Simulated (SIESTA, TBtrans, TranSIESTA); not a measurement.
# Transport through 2 layers of NaCl(001) between Na(100) leads, part 2 of 2

Aim: the current through 2 layers of NaCl(001) between Na(100) leads as the bias grows, with the potential solved under bias. The current runs along the third cell vector; the first and last atoms are layers of the leads.

SIESTA 5.4.2, TranSIESTA 5.4.2 and TBtrans 5.4.2; PBEsol, numerical atomic orbitals (DZP), PseudoDojo norm-conserving files converted to PSML; Green functions with half-infinite leads (the session's first sound run).

So far. Step 2 (The electrode): SIESTA lists orbital radii in bohr. The longest on the lead's atoms, 8.83 bohr, is 4.67 Å, so two such orbitals overlap up to 9.34 Å; the nearest atoms of layers two apart are 10.91 Å apart. The projectors of the pseudopotentials let the Hamiltonian reach a little farther than the overlap. Step 3 (Self-consistent junction, 0 V): The open region is not held to a fixed charge; it ends 0.0055 electron over neutrality, which is small.

## Step 4: T(E) at 0 V

This step: PBEsol, numerical atomic orbitals (DZP), PseudoDojo norm-conserving files converted to PSML; open system by non-equilibrium Green functions (TBtrans 5.4.2).

With the Hamiltonian fixed, the transmission follows on an energy grid along the real axis; no further self-consistency is needed.

File TBT.fdf:

```
TS.Voltage 0 eV
%block TBT.k
  12 0 0 0.0
  0 12 0 0.0
  0 0 1 0.0
%endblock TBT.k
%block TBT.Contour.line
  from -1.02 eV to 1.02 eV
  delta 0.04 eV
  method mid-rule
%endblock TBT.Contour.line
TBT.T.Bulk true
TBT.DOS.Gf true
TBT.T.Eig 0
TBT.Elecs.Eta 0.0001 eV
%include DEV.fdf
```

On the command line:

```sh
$ OMP_NUM_THREADS=1 mpirun -n 4 tbtrans TBT.fdf > main.tbt0.out
```

The program printed:

```text
[set-up: chosen lines alone; mixer, timer, moment and ruler lines and repeats of a warning are left out throughout]
                           *  WELCOME TO TBtrans  *
reinit: Reading from file TBT.fdf
reinit: System Label: DEV
tbt: Number of transport k-points = 74
tbt: Electronic temperature (reference)             =  300.0000 K
tbt: No applied bias
tbt:           >> Electrodes <<
tbt: >> Left
tbt:   Chemical shift                               =    0.000000 eV
tbt:   Electronic temperature                       =  300.000000 K
tbt:   Electrode self-energy imaginary Eta          =  0.1000E-03 eV
tbt: >> Right
tbt:   Chemical shift                               =    0.000000 eV
tbt:   Electronic temperature                       =  300.000000 K
tbt:   Electrode self-energy imaginary Eta          =  0.1000E-03 eV
ts:              >> TBtrans contour <<
 Left principal cell is perfect!
 Right principal cell is perfect!
Region (8): [A]-device
  [ 5 -- 12 ]
  [ 1 -- 4 ]
  [ 5 -- 8 ]
  [ 13 -- 16 ]
  [ 9 -- 12 ]
Region (2): [TRI] device region
tbt: [memory] sum of electrode and sparse: 1.459 MB
tbt: Estimated file size of DEV.TBT.nc: 2.237 MB
[...]
Currents (ensure entire Fermi function window):
Left -> Right, V [V] / I [A]:  0.00000     V /  0.00000     A
Left -> Right, V [V] / P [W]:  0.00000     V /  0.00000     W
```

Run time: 7.9 s. Hardware: 4 MPI ranks of Arm Neoverse V1, shared host; peak memory 0.17 GiB.

This step gave:

- transmission at the Fermi level: 0.03027
- open channels of the lead: 1.229
- conductance: 0.03032 G₀
- conductance per area: 1.33e13 S/m²
- thermopower: -9.368 μV/K

One spin. The transmission by energy, zero at the Fermi level:

energy (eV), transmission and a bar:
```
   -1.000     0.0082 
   -0.920     0.0091 
   -0.880     0.0095 #
   -0.800     0.0106 #
   -0.720     0.0118 #
   -0.640     0.0131 ##
   -0.600     0.0136 ##
   -0.520     0.0153 ###
   -0.440     0.0170 ###
   -0.360     0.0189 ####
   -0.320     0.0199 ####
   -0.240     0.0221 #####
   -0.160     0.0246 ######
   -0.120     0.0259 #######
   -0.040     0.0288 ########
    0.000     0.0303 ########
    0.040     0.0319 #########
    0.120     0.0352 ##########
    0.160     0.0370 ###########
    0.240     0.0408 ############
    0.320     0.0449 ##############
    0.360     0.0471 ##############
    0.440     0.0516 ################
    0.520     0.0565 ##################
    0.600     0.0617 ####################
    0.640     0.0644 #####################
    0.720     0.0697 #######################
    0.800     0.0752 #########################
    0.880     0.0807 ###########################
    0.920     0.0834 ############################
    1.000     0.0894 ##############################
```

At the mean Fermi level; k in fractions of b1, b2. Transmission by k, the first 40 of 74 rows:

```csv
k1,k2,weight,t
-0.4167,0,0.01389,0.004914
-0.3333,0,0.01389,1.00e-4
-0.25,0,0.01389,0.02125
-0.1667,0,0.01389,0.1216
-0.08333,0,0.01389,0.2988
0,0,0.006944,0.3911
0.5,0,0.006944,0.006016
-0.4167,0.08333,0.01389,0.002807
-0.3333,0.08333,0.01389,2.99e-4
-0.25,0.08333,0.01389,0.01783
-0.1667,0.08333,0.01389,0.09285
-0.08333,0.08333,0.01389,0.226
0,0.08333,0.01389,0.2988
0.08333,0.08333,0.01389,0.226
0.1667,0.08333,0.01389,0.09285
0.25,0.08333,0.01389,0.01783
0.3333,0.08333,0.01389,2.99e-4
0.4167,0.08333,0.01389,0.002807
0.5,0.08333,0.01389,0.003588
-0.4167,0.1667,0.01389,2.85e-4
-0.3333,0.1667,0.01389,0.001034
-0.25,0.1667,0.01389,0.01071
-0.1667,0.1667,0.01389,0.04158
-0.08333,0.1667,0.01389,0.09285
0,0.1667,0.01389,0.1216
0.08333,0.1667,0.01389,0.09285
0.1667,0.1667,0.01389,0.04158
0.25,0.1667,0.01389,0.01071
0.3333,0.1667,0.01389,0.001034
0.4167,0.1667,0.01389,2.85e-4
0.5,0.1667,0.01389,4.22e-4
-0.4167,0.25,0.01389,6.11e-4
-0.3333,0.25,0.01389,0.002059
-0.25,0.25,0.01389,0.005189
-0.1667,0.25,0.01389,0.01071
-0.08333,0.25,0.01389,0.01783
0,0.25,0.01389,0.02125
0.08333,0.25,0.01389,0.01783
0.1667,0.25,0.01389,0.01071
0.25,0.25,0.01389,0.005189
```

Mulliken DOS an atom, one spin over height of the atomic layer and energy from the Fermi level.

Ten even steps from '0' (0.013 states/eV) to '9' (0.331 states/eV), each cell a mean:
```
581185
691196
691196
591195
591195
591195
591195
491194
480084
480084
580085
580085
480084
470074
470074
470074
470074
460064
460064
460064
450054
450054
```
Columns: height of the atomic layer (Å) from 9.45 to 22 (not evenly spaced); rows upwards: energy from the Fermi level (eV) from -1 to 1.

One spin. Table of open channels of the lead by energy, zero at the Fermi level:

| energy (eV) | open channels of the lead |
| --- | --- |
| -1.000 | 0.840 |
| -0.920 | 0.840 |
| -0.800 | 0.951 |
| -0.720 | 0.951 |
| -0.600 | 0.962 |
| -0.520 | 1.01 |
| -0.440 | 1.01 |
| -0.320 | 1.03 |
| -0.240 | 1.12 |
| -0.160 | 1.17 |
| -0.040 | 1.23 |
| 0.000 | 1.23 |
| 0.040 | 1.23 |
| 0.160 | 1.28 |
| 0.240 | 1.28 |
| 0.320 | 1.28 |
| 0.440 | 1.34 |
| 0.520 | 1.37 |
| 0.600 | 1.48 |
| 0.720 | 1.48 |
| 0.800 | 1.46 |
| 0.920 | 1.33 |
| 1.000 | 1.27 |

One spin; device region. The density of states, device by energy, zero at the Fermi level; read off at these points:

```csv
energy (eV),"density of states, device (states/eV)"
-1.000,0.740
-0.960,0.746
-0.880,0.766
-0.840,0.778
-0.800,0.812
-0.720,0.835
-0.680,0.839
-0.640,0.841
-0.560,0.866
-0.520,0.873
-0.440,0.876
-0.400,0.875
-0.360,0.879
-0.280,0.919
-0.240,0.935
-0.200,0.944
-0.120,1.01
-0.080,1.03
-0.040,1.05
0.000,1.06
0.040,1.06
0.080,1.07
0.120,1.07
0.200,1.10
0.240,1.11
0.280,1.11
0.360,1.15
0.400,1.16
0.440,1.17
0.520,1.19
0.560,1.23
0.640,1.31
0.680,1.33
0.720,1.33
0.760,1.35
0.800,1.33
0.840,1.32
0.880,1.30
0.960,1.21
1.000,1.21
```

The conductance is 0.0303 G0. The thermopower is negative, since T(E) rises through the Fermi level. By hand: With G0 = 2e²/h = 77.48 µS, G = 0.0303 × 77.48 µS = 2.35 µS, a resistance of 426 kΩ a cell. Mott's formula S = −(π²k²T/3e) d ln T/dE has the factor 7.33 µV/K × eV at 300 K; T(−0.05 eV) = 0.02839 and T(+0.05 eV) = 0.03227 give a slope of 1.28 per eV and S ≈ -9.37 µV/K, against -9.37 from the full integral. Per area that is a resistance of 0.0751 Ω µm². The largest transmission lies at normal incidence, 0.39.

## Step 5: The open system under bias

This step: PBEsol, numerical atomic orbitals (DZP), PseudoDojo norm-conserving files converted to PSML; open system by non-equilibrium Green functions (TranSIESTA 5.4.2).

The lower lead's level is set to +0.1 eV and the upper one's to -0.1 eV. The run starts from the density of the voltage before, since a large jump in bias often fails to converge.

File DEV.fdf:

```
SystemLabel DEV
NumberOfAtoms 16
NumberOfSpecies 2
%block ChemicalSpeciesLabel
  1 11 Na
  2 17 Cl
%endblock ChemicalSpeciesLabel
LatticeConstant 1.0 Ang
%block LatticeVectors
  4.200000 0.000000 0.000000
  0.000000 4.200000 0.000000
  0.000000 0.000000 31.450000
%endblock LatticeVectors
AtomicCoordinatesFormat Ang
%block AtomicCoordinatesAndAtomicSpecies
  0.000000 0.000000 1.050000 1
  2.100000 2.100000 3.150000 1
  0.000000 0.000000 5.250000 1
  2.100000 2.100000 7.350000 1
  0.000000 0.000000 9.450000 1
  2.100000 2.100000 11.550000 1
  2.100000 2.100000 14.350000 2
  0.000000 0.000000 14.350000 1
  0.000000 0.000000 17.100000 2
  2.100000 2.100000 17.100000 1
  0.000000 0.000000 19.900000 1
  2.100000 2.100000 22.000000 1
  0.000000 0.000000 24.100000 1
  2.100000 2.100000 26.200000 1
  0.000000 0.000000 28.300000 1
  2.100000 2.100000 30.400000 1
%endblock AtomicCoordinatesAndAtomicSpecies
XC.Functional GGA
XC.Authors PBEsol
PAO.BasisSize DZP
PAO.EnergyShift 0.01 Ry
PAO.SplitNorm 0.15
Mesh.Cutoff 300 Ry
ElectronicTemperature 300 K
Spin non-polarized
MaxSCFIterations 120
SCF.MustConverge true
SCF.DM.Tolerance 0.002
SCF.H.Tolerance 0.03 eV
TS.SCF.DM.Tolerance 0.0001
TS.SCF.H.Tolerance 3.675e-04 Ry
SCF.Mixer.Method Pulay
SCF.Mixer.Weight 0.05
SCF.Mixer.History 4
WriteMullikenPop 1
%block kgrid.MonkhorstPack
  6 0 0 0.0
  0 6 0 0.0
  0 0 2 0.0
%endblock kgrid.MonkhorstPack
%block TS.Elecs
  Left
  Right
%endblock TS.Elecs
%block TS.Elec.Left
  HS ELEC.TSHS
  DM-init bulk
  chemical-potential Left
  semi-inf-direction -A3
  electrode-position 1
  bulk true
  Eta 0.0001 eV
  Out-of-core true
  tbt.Out-of-core false
%endblock TS.Elec.Left
%block TS.Elec.Right
  HS ELEC.TSHS
  DM-init bulk
  chemical-potential Right
  semi-inf-direction +A3
  electrode-position end -1
  bulk true
  Eta 0.0001 eV
  Out-of-core true
  tbt.Out-of-core false
%endblock TS.Elec.Right
%block TS.ChemPots
  Left
  Right
%endblock TS.ChemPots
%block TS.ChemPot.Left
  mu V/2
  contour.eq
    begin
      C-Left
      T-Left
    end
%endblock TS.ChemPot.Left
%block TS.Contour.C-Left
  part circle
  from -80.0 eV + V/2 to -10 kT + V/2
  points 40
  method g-legendre
%endblock TS.Contour.C-Left
%block TS.Contour.T-Left
  part tail
  from prev to inf
  points 10
  method g-fermi
%endblock TS.Contour.T-Left
%block TS.ChemPot.Right
  mu -V/2
  contour.eq
    begin
      C-Right
      T-Right
    end
%endblock TS.ChemPot.Right
%block TS.Contour.C-Right
  part circle
  from -80.0 eV - V/2 to -10 kT - V/2
  points 40
  method g-legendre
%endblock TS.Contour.C-Right
%block TS.Contour.T-Right
  part tail
  from prev to inf
  points 10
  method g-fermi
%endblock TS.Contour.T-Right
TS.Elecs.Neglect.Principal true
TS.Contours.Eq.Pole 2.5 eV
%block TS.Contours.nEq
  neq
%endblock TS.Contours.nEq
%block TS.Contour.nEq.neq
  part line
  from -|V|/2 - 5 kT to |V|/2 + 5 kT
  delta 0.02 eV
  method mid-rule
%endblock TS.Contour.nEq.neq
Diag.ParallelOverK true
SaveElectrostaticPotential true
DM.UseSaveDM true
SolutionMethod transiesta
TS.Voltage 0.2 eV
TS.SCF.dQ.Converge false
TS.Contours.nEq.Eta 0.005 eV
```

On the command line:

```sh
$ OMP_NUM_THREADS=1 mpirun -n 4 siesta DEV.fdf > main.scf0.2.out
```

The program printed:

```text
[set-up: chosen lines alone; mixer, timer, moment and ruler lines and repeats of a warning are left out throughout]
                           *  WELCOME TO SIESTA  *
reinit: Reading from file DEV.fdf
reinit: System Label: DEV
Semicore shell(s) with  8 electrons included in the valence for Na
# WARNING: This information might be incomplete!
siesta: System type = bulk
initatomlists: Number of atoms, orbitals, and projectors:     16   152   148
redata: Spin configuration                          = none
redata: Mesh Cutoff                                 =   300.0000 Ry
redata: Max. number of SCF Iter                     =      120
Total number of electrons:   140.000000
siesta: k-grid: Number of k-points = 46
Electrode: Left has very few k-points in the semi-infinite direction, at least 20 is recommended.
ts: Voltage                                         =    0.2000 Volts
ts: Electronic temperature                          =  300.000000 K
ts: Solution method                                 =    BTD
ts:           >> Electrodes <<
ts: >> Left
ts:   Semi-infinite direction for electrode         = negative wrt. E3
ts:   Chemical shift                                =    0.100000 eV
ts:   Electronic temperature                        =  300.000000 K
ts:   Bulk H, S in electrode region                 =    T
ts: >> Right
ts:   Semi-infinite direction for electrode         = positive wrt. E3
ts:   Chemical shift                                =   -0.100000 eV
ts:   Electronic temperature                        =  300.000000 K
ts:   Bulk H, S in electrode region                 =    T
ts:            >> Residual contour <<
ts:    Number of poles                              =   16
ts:    Number of poles                              =   16
ts:          >> Equilibrium contour <<
ts:         >> non-Equilibrium contour <<
 Left principal cell is perfect!
 Right principal cell is perfect!
Attempting to read DM, EDM from TSDE file... Succeeded...
                     *  WELCOME TO TRANSIESTA  *
InitMesh: MESH = 48 x 48 x 360 = 829440
InitMesh: Mesh cutoff (required, used) =   300.000   360.982 Ry
[...]
transiesta: Charge distribution, target =    140.00000
Total charge                  [Q]  :    140.00479
Device                        [D]  :     67.82255
Left                          [E1] :    35.78851
Left                 / device [C1] :     0.19686
Right                         [E2] :    35.78851
Right                / device [C2] :     0.19687
Other                         [O]  :      0.21149
Excess charge                [dQ]  :  4.79437E-03
ts-q:         D        E1        C1        E2        C2         dQ
ts-q:    70.410    35.789     0.387    35.789    -6.291 -0.370E+01
[...]
iscf     Eharris(eV)        E_KS(eV)     FreeEng(eV)     dDmax    Ef(eV) dHmax(eV)
ts-scf:    1   -20406.138229   -20875.938293   -20875.938293  1.601907 -3.350018106.535260
ts-q:   112.850    35.789   -80.104    35.789     0.865 -0.346E+02
ts-scf:    2    55134.197621     1826.484530     1826.484530 74.958760 -3.350018**********
[... further lines left out ...]
ts-scf:  118   -21093.679746   -21093.660751   -21093.660751  0.000343 -3.350018  0.016334
ts-q:    67.823    35.789     0.198    35.789     0.196  0.543E-02
ts-scf:  119   -21093.644756   -21093.652800   -21093.652800  0.000130 -3.350018  0.010869
ts-q:    67.823    35.789     0.197    35.789     0.196  0.494E-02
ts-scf:  120   -21093.621386   -21093.637135   -21093.637135  0.000262 -3.350018  0.008337
SCF_NOT_CONV: SCF did not converge in maximum number of steps (required).
[...]
Stopping Program from Node:    2
```

It took 4.2 min on 4 MPI ranks; peak memory 0.98 GiB.

No converged result was reached; the numbers in the log don't describe the system.

Under bias the cycle did not settle; smaller steps in voltage or gentler mixing are the usual cure. The sweep ends here.

## Step 6: Results

| Property | Result |
| --- | --- |
| conductance, first run | 0.0303 G₀ |

The zero-bias conductance is 0.0303 G0; for this first case no current-voltage curve was obtained, because fewer than two biased runs ended. The junction passes 2.5 % of what the lead's channels allow. The geometry stands as built, unrelaxed. The transverse mesh and the energy step were not refined, so the conductance is not shown to be converged. TranSIESTA warns that the electrodes have fewer than the 20 k-points along the current that it recommends. The barrier is strained to the lead's lattice, with one termination and registry; semilocal functionals give it too small a gap.

[Logs are printed without paths, hosts, clocks, repeated set-up lines and the standing remarks that a program may print on its own settings, such as how far it seeks lower states.]

[Hosts, paths, dates, database ids (printed as entryN), source tags and the programs' standing remarks are cut or masked in the printed files.]

[The hand estimate by Mott's formula is printed only where it lies within 25 % of the full integral.]
